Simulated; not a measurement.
## Co(0001) / 2 layers hBN / Co(0001) under bias

Aim: the current through Co(0001) / 2 layers hBN / Co(0001) against voltage, with the density solved under bias.

Main program and level: unnamed code; plane-wave DFT, PBE+D3(BJ), PAW files, collinear spin; relaxation of a short slab with its lowest layers held; PAW set soft_1, in the first sound run; inputs show where later runs differ.

Report form: the programs' logs are mostly left out.

## (1) Starting point

The cell holds 12 atoms: 8 Co, 2 N and 2 B. Its edges and angles: a = 2.505 Å, b = 2.505 Å, c = 34.798 Å, α = 90.0°, β = 90.0°, γ = 120.0°. It derives from BN and Co. Vacuum lies along c.

## (2) Relaxing the junction's middle

The distances at the junction aren't known in advance. A short slab of four layers a side finds them cheaply; its lowest layers are held. D3(BJ) dispersion is added in case the barrier binds weakly; it also acts between the metal's atoms, where it tends to overbind.

File input.yaml:

```yaml
crystal:
  lattice:
    - [2.5054, 0.0, 0.0]
    - [-1.2527, 2.1697400466, 0.0]
    - [0.0, 0.0, 34.7979]
  atoms:
    - { symbol: Co, position: [0.3333333333, 0.6666666667, 0.172424198], spin: 2.0 }
    - { symbol: Co, position: [0.0, 0.0, 0.2311820541], spin: 2.0 }
    - { symbol: Co, position: [0.3333333333, 0.6666666667, 0.2899399102], spin: 2.0 }
    - { symbol: Co, position: [0.0, 0.0, 0.3486977662], spin: 2.0 }
    - { symbol: "N", position: [0.0, 0.0, 0.4090462355] }
    - { symbol: B, position: [0.3333333333, 0.6666666667, 0.4090462355] }
    - { symbol: "N", position: [0.3333333333, 0.6666666667, 0.5047416654] }
    - { symbol: B, position: [0.0, 0.0, 0.5047416654] }
    - { symbol: Co, position: [0.3333333333, 0.6666666667, 0.5650901347], spin: 2.0 }
    - { symbol: Co, position: [0.6666666667, 0.3333333333, 0.6238479908], spin: 2.0 }
    - { symbol: Co, position: [0.3333333333, 0.6666666667, 0.6826058469], spin: 2.0 }
    - { symbol: Co, position: [0.6666666667, 0.3333333333, 0.741363703], spin: 2.0 }
magnetization:
  spin_polarized: true
kpoints:
  mp_grid: { grid: [12, 12, 1] }
hamiltonian:
  xc: pbe
  dispersion: d3bj
  pseudopotentials: { kind: paw, paw: { folder: soft_1 } }
scf:
  occupations: { method: fermi_dirac, width: 0.1 }
relax:
  f_tol: 0.03
  max_steps: 80
  constraints: [{ sites: [0, 1] }]
output:
  write_potential: true
  write_density: true
  volumetric_format: npy
```

Started as:

```sh
$ dft run input.yaml --threads 4 --pin off --max-ram 15360MiB --backend cpu --events-out ev --progress --plain --runs-dir out
```

It took 5.1 min on 4 threads of Arm Neoverse N1, shared host; peak memory 1.1 GiB.

Step by step:

```
step  energy less that of the first step (eV)  largest force component (eV/Å)
   1                                   0.0000                          1.3316
   2                                  -0.2338                          0.5122
   3                                  -0.2986                          0.1033
   4                                  -0.3085                          0.0852
   5                                  -0.3132                          0.0377
   6                                  -0.3138                          0.0297
```

The run keeps the 6 symmetry operations that it works with, so distortions that break them were not tested.

The atoms that moved most (Å):

```
atom     dx     dy      dz  length
Co12  0.000  0.000  -0.708   0.708
Co11  0.000  0.000  -0.602   0.602
Co10  0.000  0.000  -0.571   0.571
  N7  0.000  0.000  -0.460   0.460
 Co9  0.000  0.000  -0.449   0.449
  B8  0.000  0.000  -0.339   0.339
  B6  0.000  0.000  -0.279   0.279
 Co4  0.000  0.000  -0.166   0.166
```

Numbers from this step:

| Property | Result |
| --- | --- |
| free energy | -42095.0197 eV |
| energy at zero smearing | -42094.8937 eV |
| Fermi energy | 8.270 eV |
| magnetization | 13.00 μB |
| absolute magnetization | 14.46 μB |

The largest force component on a free atom ends at 0.030 eV/Å, under the tolerance of 0.03, after 6 steps.

## (3) Under bias

Bulk layers are now laid under and over the relaxed middle, so that the leads repeat exactly. The density is solved on a 9×9 mesh with one point along the slab's normal, since vacuum closes the cell; the transmission takes a finer 24×24 mesh, because tunnelling weighs small parts of the zone. The current is taken at 300 K, and the energy step of 0.036 eV resolves that Fermi function; the density is filled with the wider smearing of 0.1 eV, which the coarser mesh needs. The outer part of each lead acts as a reservoir.

This step: plane-wave DFT, PBE, PAW files, collinear spin; density and current solved under bias between two reservoirs (Landauer), middle relaxed in a short slab, bulk layers laid on; PAW set soft_1.

System of this step: Co(0001) / 2 layers hBN / Co(0001). The cell holds 29 atoms: 25 Co, 2 N and 2 B. Cell: a = 2.505 Å, b = 2.505 Å, c = 67.986 Å, α = 90.0°, β = 90.0°, γ = 120.0°. It derives from BN and Co. Regions: left lead, 13 atoms (13 Co); barrier, 4 atoms (2 N and 2 B); right lead, 12 atoms (12 Co). Vacuum lies along c.

File input.yaml:

```yaml
crystal:
  lattice:
    - [2.5054, 0.0, 0.0]
    - [-1.2527, 2.1697400466, 0.0]
    - [0.0, 0.0, 67.9864069659]
  atoms:
    - { symbol: Co, position: [0.0, 0.0, 0.1029617583], spin: 2.0 }
    - { symbol: Co, position: [0.3333333333, 0.6666666667, 0.1330361524], spin: 2.0 }
    - { symbol: Co, position: [0.0, 0.0, 0.1631105466], spin: 2.0 }
    - { symbol: Co, position: [0.3333333333, 0.6666666667, 0.1931849407], spin: 2.0 }
    - { symbol: Co, position: [0.0, 0.0, 0.2232593349], spin: 2.0 }
    - { symbol: Co, position: [0.3333333333, 0.6666666667, 0.253333729], spin: 2.0 }
    - { symbol: Co, position: [0.0, 0.0, 0.2834081232], spin: 2.0 }
    - { symbol: Co, position: [0.3333333333, 0.6666666667, 0.3134825173], spin: 2.0 }
    - { symbol: Co, position: [0.0, 0.0, 0.3435569115], spin: 2.0 }
    - { symbol: Co, position: [0.3333333333, 0.6666666667, 0.3736313056], spin: 2.0 }
    - { symbol: Co, position: [0.0, 0.0, 0.4037056998], spin: 2.0 }
    - { symbol: Co, position: [0.3333333333, 0.6666666667, 0.4331188869], spin: 2.0 }
    - { symbol: Co, position: [0.0, 0.0, 0.4614085248], spin: 2.0 }
    - { symbol: "N", position: [0.0, 0.0, 0.4924289805] }
    - { symbol: B, position: [0.3333333333, 0.6666666667, 0.4906462094] }
    - { symbol: "N", position: [0.3333333333, 0.6666666667, 0.5369569575] }
    - { symbol: B, position: [0.0, 0.0, 0.5387334183] }
    - { symbol: Co, position: [0.3333333333, 0.6666666667, 0.5680035333], spin: 2.0 }
    - { symbol: Co, position: [0.6666666667, 0.3333333333, 0.5962943002], spin: 2.0 }
    - { symbol: Co, position: [0.3333333333, 0.6666666667, 0.6263686944], spin: 2.0 }
    - { symbol: Co, position: [0.6666666667, 0.3333333333, 0.6564430885], spin: 2.0 }
    - { symbol: Co, position: [0.3333333333, 0.6666666667, 0.6865174827], spin: 2.0 }
    - { symbol: Co, position: [0.6666666667, 0.3333333333, 0.7165918768], spin: 2.0 }
    - { symbol: Co, position: [0.3333333333, 0.6666666667, 0.746666271], spin: 2.0 }
    - { symbol: Co, position: [0.6666666667, 0.3333333333, 0.7767406651], spin: 2.0 }
    - { symbol: Co, position: [0.3333333333, 0.6666666667, 0.8068150593], spin: 2.0 }
    - { symbol: Co, position: [0.6666666667, 0.3333333333, 0.8368894534], spin: 2.0 }
    - { symbol: Co, position: [0.3333333333, 0.6666666667, 0.8669638476], spin: 2.0 }
    - { symbol: Co, position: [0.6666666667, 0.3333333333, 0.8970382417], spin: 2.0 }
magnetization:
  spin_polarized: true
kpoints:
  mp_grid: { grid: [9, 9, 1] }
hamiltonian:
  xc: pbe
  pseudopotentials: { kind: paw, paw: { folder: soft_1 } }
scf:
  occupations: { method: fermi_dirac, width: 0.1 }
  max_iter: 80
output:
  current_voltage:
    leads: [[4, 6], [23, 25]]
    bias: [0.25, 0.5, 1.0]
    kmesh: [24, 24]
    de: 0.036
    electrode_ends: [12, 17]
  write_potential: true
  write_density: true
  volumetric_format: npy
  elf: true
```

Run time: 63 min. Hardware: 4 threads; peak memory 4.9 GiB.

Numbers from this step:

```yaml
free_energy: -129236.2557 eV
energy_at_zero_smearing: -129235.8473 eV
fermi_energy: 13.64 eV
magnetization: 39.49 μB
absolute_magnetization: 43.99 μB
conductance_at_0_v: 1.34e13 S/m²
conductance_at_0_v_per_cell: 0.009404 G₀
current_at_0p25_v: 1.72e-7 A
voltage_drop_at_0p25_v: 0.2485 V
current_at_0p5_v: 3.20e-7 A
voltage_drop_at_0p5_v: 0.4973 V
current_at_1_v: 5.93e-7 A
voltage_drop_at_1_v: 0.9953 V
cell_area: 5.436 Å²
i_v_at_the_lowest_positive_bias_per_cell: 0.008867 G₀
```

Cell area 5.436 Å². Table of current through one cell by bias:

```
bias (V)  I (μA)  current ampere up (μA)  current_ampere down (μA)
   0.000       0                       0                         0
   0.250   0.172                   0.130                    0.0421
   0.500   0.320                   0.252                    0.0683
   1.000   0.593                   0.494                    0.0987
```

Curves for up to five of the biases; the window between the two Fermi levels is ±V/2. Transmission per spin, zone mean, spin up against energy, zero at the mean Fermi level; read off at these points:

```csv
energy (eV),0 V,0.25 V,0.5 V,1 V
-0.792,-,-,-,0.00805
-0.684,-,-,-,0.00948
-0.576,-,-,-,0.0111
-0.468,-,-,0.0123,0.0119
-0.324,-,0.0134,0.0131,0.0147
-0.216,0.0143,0.0139,0.0129,0.0131
-0.108,0.0140,0.0137,0.0131,0.0127
0.000,0.0137,0.0134,0.0132,0.0120
0.108,0.0134,0.0132,0.0127,0.0116
0.216,0.0132,0.0131,0.0128,0.0123
0.324,-,0.0127,0.0126,0.0120
0.468,-,-,0.0124,0.0119
0.576,-,-,-,0.0117
0.684,-,-,-,0.0115
0.792,-,-,-,0.0119
```

Curves for up to five of the biases; the window between the two Fermi levels is ±V/2. Table of transmission per spin, zone mean, spin down by energy, zero at the mean Fermi level; read off at these points:

```
energy (eV)      0 V   0.25 V    0.5 V      1 V
     -0.792        -        -        -   6.5e-4
     -0.684        -        -        -  0.00104
     -0.576        -        -        -  0.00164
     -0.468        -        -  0.00304  0.00183
     -0.324        -  0.00553  0.00413  0.00316
     -0.216  0.00663  0.00437  0.00391  0.00238
     -0.108  0.00644  0.00424  0.00383  0.00307
      0.000  0.00376  0.00448  0.00335  0.00171
      0.108  0.00497  0.00375  0.00333  0.00248
      0.144  0.00543  0.00323  0.00303  0.00175
      0.216  0.00450  0.00370  0.00308  0.00160
      0.324        -  0.00389  0.00383  0.00293
      0.468        -        -  0.00337  0.00376
      0.576        -        -        -  0.00540
      0.684        -        -        -  0.00723
      0.792        -        -        -   0.0105
```

Open channels of the leads at 0 V, zone mean against energy, zero at the Fermi level:

```csv
energy (eV),channels left up,channels_left down,channels right up,channels_right down
-0.288,0.533,1.21,0.533,1.23
-0.252,0.531,1.27,0.531,1.25
-0.216,0.531,1.28,0.531,1.28
-0.180,0.594,1.29,0.573,1.29
-0.144,0.562,1.29,0.562,1.29
-0.108,0.583,1.30,0.583,1.30
-0.072,0.583,1.22,0.583,1.22
-0.036,0.583,1.32,0.583,1.32
0.000,0.583,1.28,0.583,1.28
0.036,0.583,1.35,0.583,1.35
0.072,0.573,1.32,0.573,1.32
0.108,0.573,1.31,0.573,1.31
0.144,0.562,1.31,0.562,1.31
0.180,0.542,1.26,0.542,1.26
0.216,0.562,1.24,0.562,1.24
0.252,0.604,1.24,0.604,1.24
0.288,0.604,1.20,0.604,1.20
```

Hartree potential energy less that at 0 V, planar mean against z:

```csv
z (Å),0.25 V (eV),0.5 V (eV),1 V (eV)
0.0,-0.0035,-0.0072,-0.0165
2.5,0.0556,0.111,0.222
5.0,0.111,0.222,0.445
7.5,0.121,0.242,0.485
10.0,0.121,0.243,0.485
12.5,0.121,0.242,0.485
15.0,0.121,0.242,0.485
17.5,0.121,0.242,0.484
20.0,0.121,0.241,0.483
22.5,0.121,0.241,0.483
25.0,0.121,0.241,0.483
27.5,0.121,0.242,0.484
30.0,0.119,0.239,0.478
32.5,0.106,0.213,0.427
35.0,-0.00539,-0.00916,-0.0113
37.5,-0.114,-0.229,-0.456
40.0,-0.127,-0.254,-0.508
42.5,-0.128,-0.256,-0.513
45.0,-0.128,-0.256,-0.513
47.5,-0.127,-0.255,-0.511
50.0,-0.128,-0.255,-0.511
52.5,-0.128,-0.257,-0.513
55.0,-0.129,-0.257,-0.515
57.5,-0.129,-0.258,-0.515
60.0,-0.129,-0.257,-0.513
62.5,-0.125,-0.251,-0.506
65.0,-0.0737,-0.148,-0.301
67.5,-0.0150,-0.0303,-0.0630
```

Spin density in the ca plane at fractional y = 0.667, with atoms of Co and B and N within 0.2 Å of it.

Ten even steps from '0' (0.0 e/Å³) to '9' (4.1 e/Å³), each cell a mean:
```
00000000000000000000000000000000000000000000
00000000000000000000000000000000000000000000
00000000000000000000000000000000000000000000
21000000001210000000000000000000000121000000
92000000004930000000000000000000000384000000
92000000004930000000000000000000000395000000
21000000001210000000000000000000000121000000
00000000000000000000000000000000000000000000
```
Columns run along c (16.0 Å, from fractional 0.37 to 0.61 of the cell), rows up along a (2.5 Å). Atoms in or near the plane, at fractional coordinates: Co at (0.43, 0.33), B at (0.49, 0.33), N at (0.54, 0.33), Co at (0.57, 0.33).

Valence density in the ca plane at fractional y = 0.667, with atoms of Co and B and N within 0.2 Å of it. It is the smooth field of the valence electrons, not physical close to the nuclei.

Ten steps, logarithmic in the rise over the least value, from '0' (0 e/Å³) to '9' (33 e/Å³), each cell a mean:
```
11111111332111111123321122210000112110111111
11111111332111111123321122210000112110111111
11232111221112321112211122210000123211233211
12576211111125763111111122210001244311476411
13798411111137984111111112210001355422699521
13798411111137984111111112210001355422699621
12576211111125763111111122210001244311476411
11232111221112331112211122210000123211233211
```
Columns run along c (16.0 Å, from fractional 0.36 to 0.59 of the cell), rows up along a (2.5 Å). Atoms in or near the plane, at fractional coordinates: Co at (0.37, 0.33), Co at (0.43, 0.33), B at (0.49, 0.33), N at (0.54, 0.33), Co at (0.57, 0.33).

ELF in the ca plane at fractional y = 0.667, with atoms of Co and B and N within 0.2 Å of it. It is the smooth field of the valence electrons, not physical close to the nuclei.

Ten even steps from '0' (0.02) to '9' (0.79), each cell a mean:
```
23322221368874001355432222332222233223322221
23322221368874001355432222332222233223322221
22322222379973003799841222232222222222222222
42232233455652006998961245323222323443232223
73233345520132017963771378423433324774233334
73233345520132017962771378423434324774234334
42232233455662006998961245323222323443232223
22222222379973003799841222222222222222222222
```
Columns run along c (16.0 Å, from fractional 0.44 to 0.67 of the cell), rows up along a (2.5 Å). Atoms in or near the plane, at fractional coordinates: B at (0.49, 0.33), N at (0.54, 0.33), Co at (0.57, 0.33), Co at (0.63, 0.33).

The biased cycles converged, and the potential of a lead differs from one period to the next by at most 18 meV, within some hundredths of an eV as wanted.

By hand: at 1 V the transmission averages 0.00790 per spin between −V/2 and V/2, so I ≈ G0 T V = 7.748×10⁻⁵ S × 0.00790 × 1 V = 6.1e-7 A, against 5.9e-7 A from the program's sum.

## (4) Differences of the sweep

This step: plane-wave DFT, PBE, PAW files, collinear spin; density and current solved under bias between two reservoirs (Landauer), differences of the sweep; PAW set soft_1.

Table of dI/dV by differences by bias:

| bias (V) | dI/dV by differences (G0 a cell) |
| --- | --- |
| 0.125 | 0.00887 |
| 0.375 | 0.00767 |
| 0.750 | 0.00703 |

## (5) The sweep with antiparallel moments

The upper electrode's moments are turned round and all else is kept, so that majority electrons of one side must enter minority states of the other.

This step: plane-wave DFT, PBE, PAW files, collinear spin; density and current solved under bias between two reservoirs (Landauer), middle relaxed in a short slab, bulk layers laid on; PAW set soft_1.

input.yaml: that of step 3 with these lines changed.

```diff
@@ -23,14 +23,14 @@
     - { symbol: B, position: [0.0, 0.0, 0.5387334183] }
-    - { symbol: Co, position: [0.3333333333, 0.6666666667, 0.5680035333], spin: 2.0 }
-    - { symbol: Co, position: [0.6666666667, 0.3333333333, 0.5962943002], spin: 2.0 }
-    - { symbol: Co, position: [0.3333333333, 0.6666666667, 0.6263686944], spin: 2.0 }
-    - { symbol: Co, position: [0.6666666667, 0.3333333333, 0.6564430885], spin: 2.0 }
-    - { symbol: Co, position: [0.3333333333, 0.6666666667, 0.6865174827], spin: 2.0 }
-    - { symbol: Co, position: [0.6666666667, 0.3333333333, 0.7165918768], spin: 2.0 }
-    - { symbol: Co, position: [0.3333333333, 0.6666666667, 0.746666271], spin: 2.0 }
[... 13 atom lines left out ...]
+    - { symbol: Co, position: [0.3333333333, 0.6666666667, 0.8068150593], spin: -2.0 }
+    - { symbol: Co, position: [0.6666666667, 0.3333333333, 0.8368894534], spin: -2.0 }
+    - { symbol: Co, position: [0.3333333333, 0.6666666667, 0.8669638476], spin: -2.0 }
+    - { symbol: Co, position: [0.6666666667, 0.3333333333, 0.8970382417], spin: -2.0 }
 magnetization:
@@ -55,2 +55 @@
   volumetric_format: npy
-  elf: true
```

Wall time 70 min (4 threads); peak memory 4.2 GiB; 4.4 h of CPU time.

Numbers from this step:

```yaml
free_energy: -129236.2558 eV
energy_at_zero_smearing: -129235.8474 eV
magnetization: 1.587 μB
conductance_at_0_v: 5.18e12 S/m²
conductance_at_0_v_per_cell: 0.003634 G₀
current_at_0p25_v: 7.24e-8 A
voltage_drop_at_0p25_v: 0.2479 V
current_at_0p5_v: 1.61e-7 A
voltage_drop_at_0p5_v: 0.4971 V
current_at_1_v: 5.72e-7 A
voltage_drop_at_1_v: 0.9923 V
i_v_at_the_lowest_positive_bias_per_cell: 0.003740 G₀
```

Cell area 5.436 Å². Table of current through one cell by bias:

```csv
bias (V),I (μA),current ampere up (μA),current_ampere down (μA)
0.000,0,0,0
0.250,0.0724,0.0421,0.0303
0.500,0.161,0.104,0.0568
1.000,0.572,0.390,0.182
```

(Continued in part 2 of 2.)

[Logs are printed without paths, hosts, clocks, repeated set-up lines and the standing remarks that a program may print on its own settings, such as how far it seeks lower states.]

[Hosts, paths, dates, database ids (printed as entryN), source tags and the programs' standing remarks are cut or masked in the printed files.]
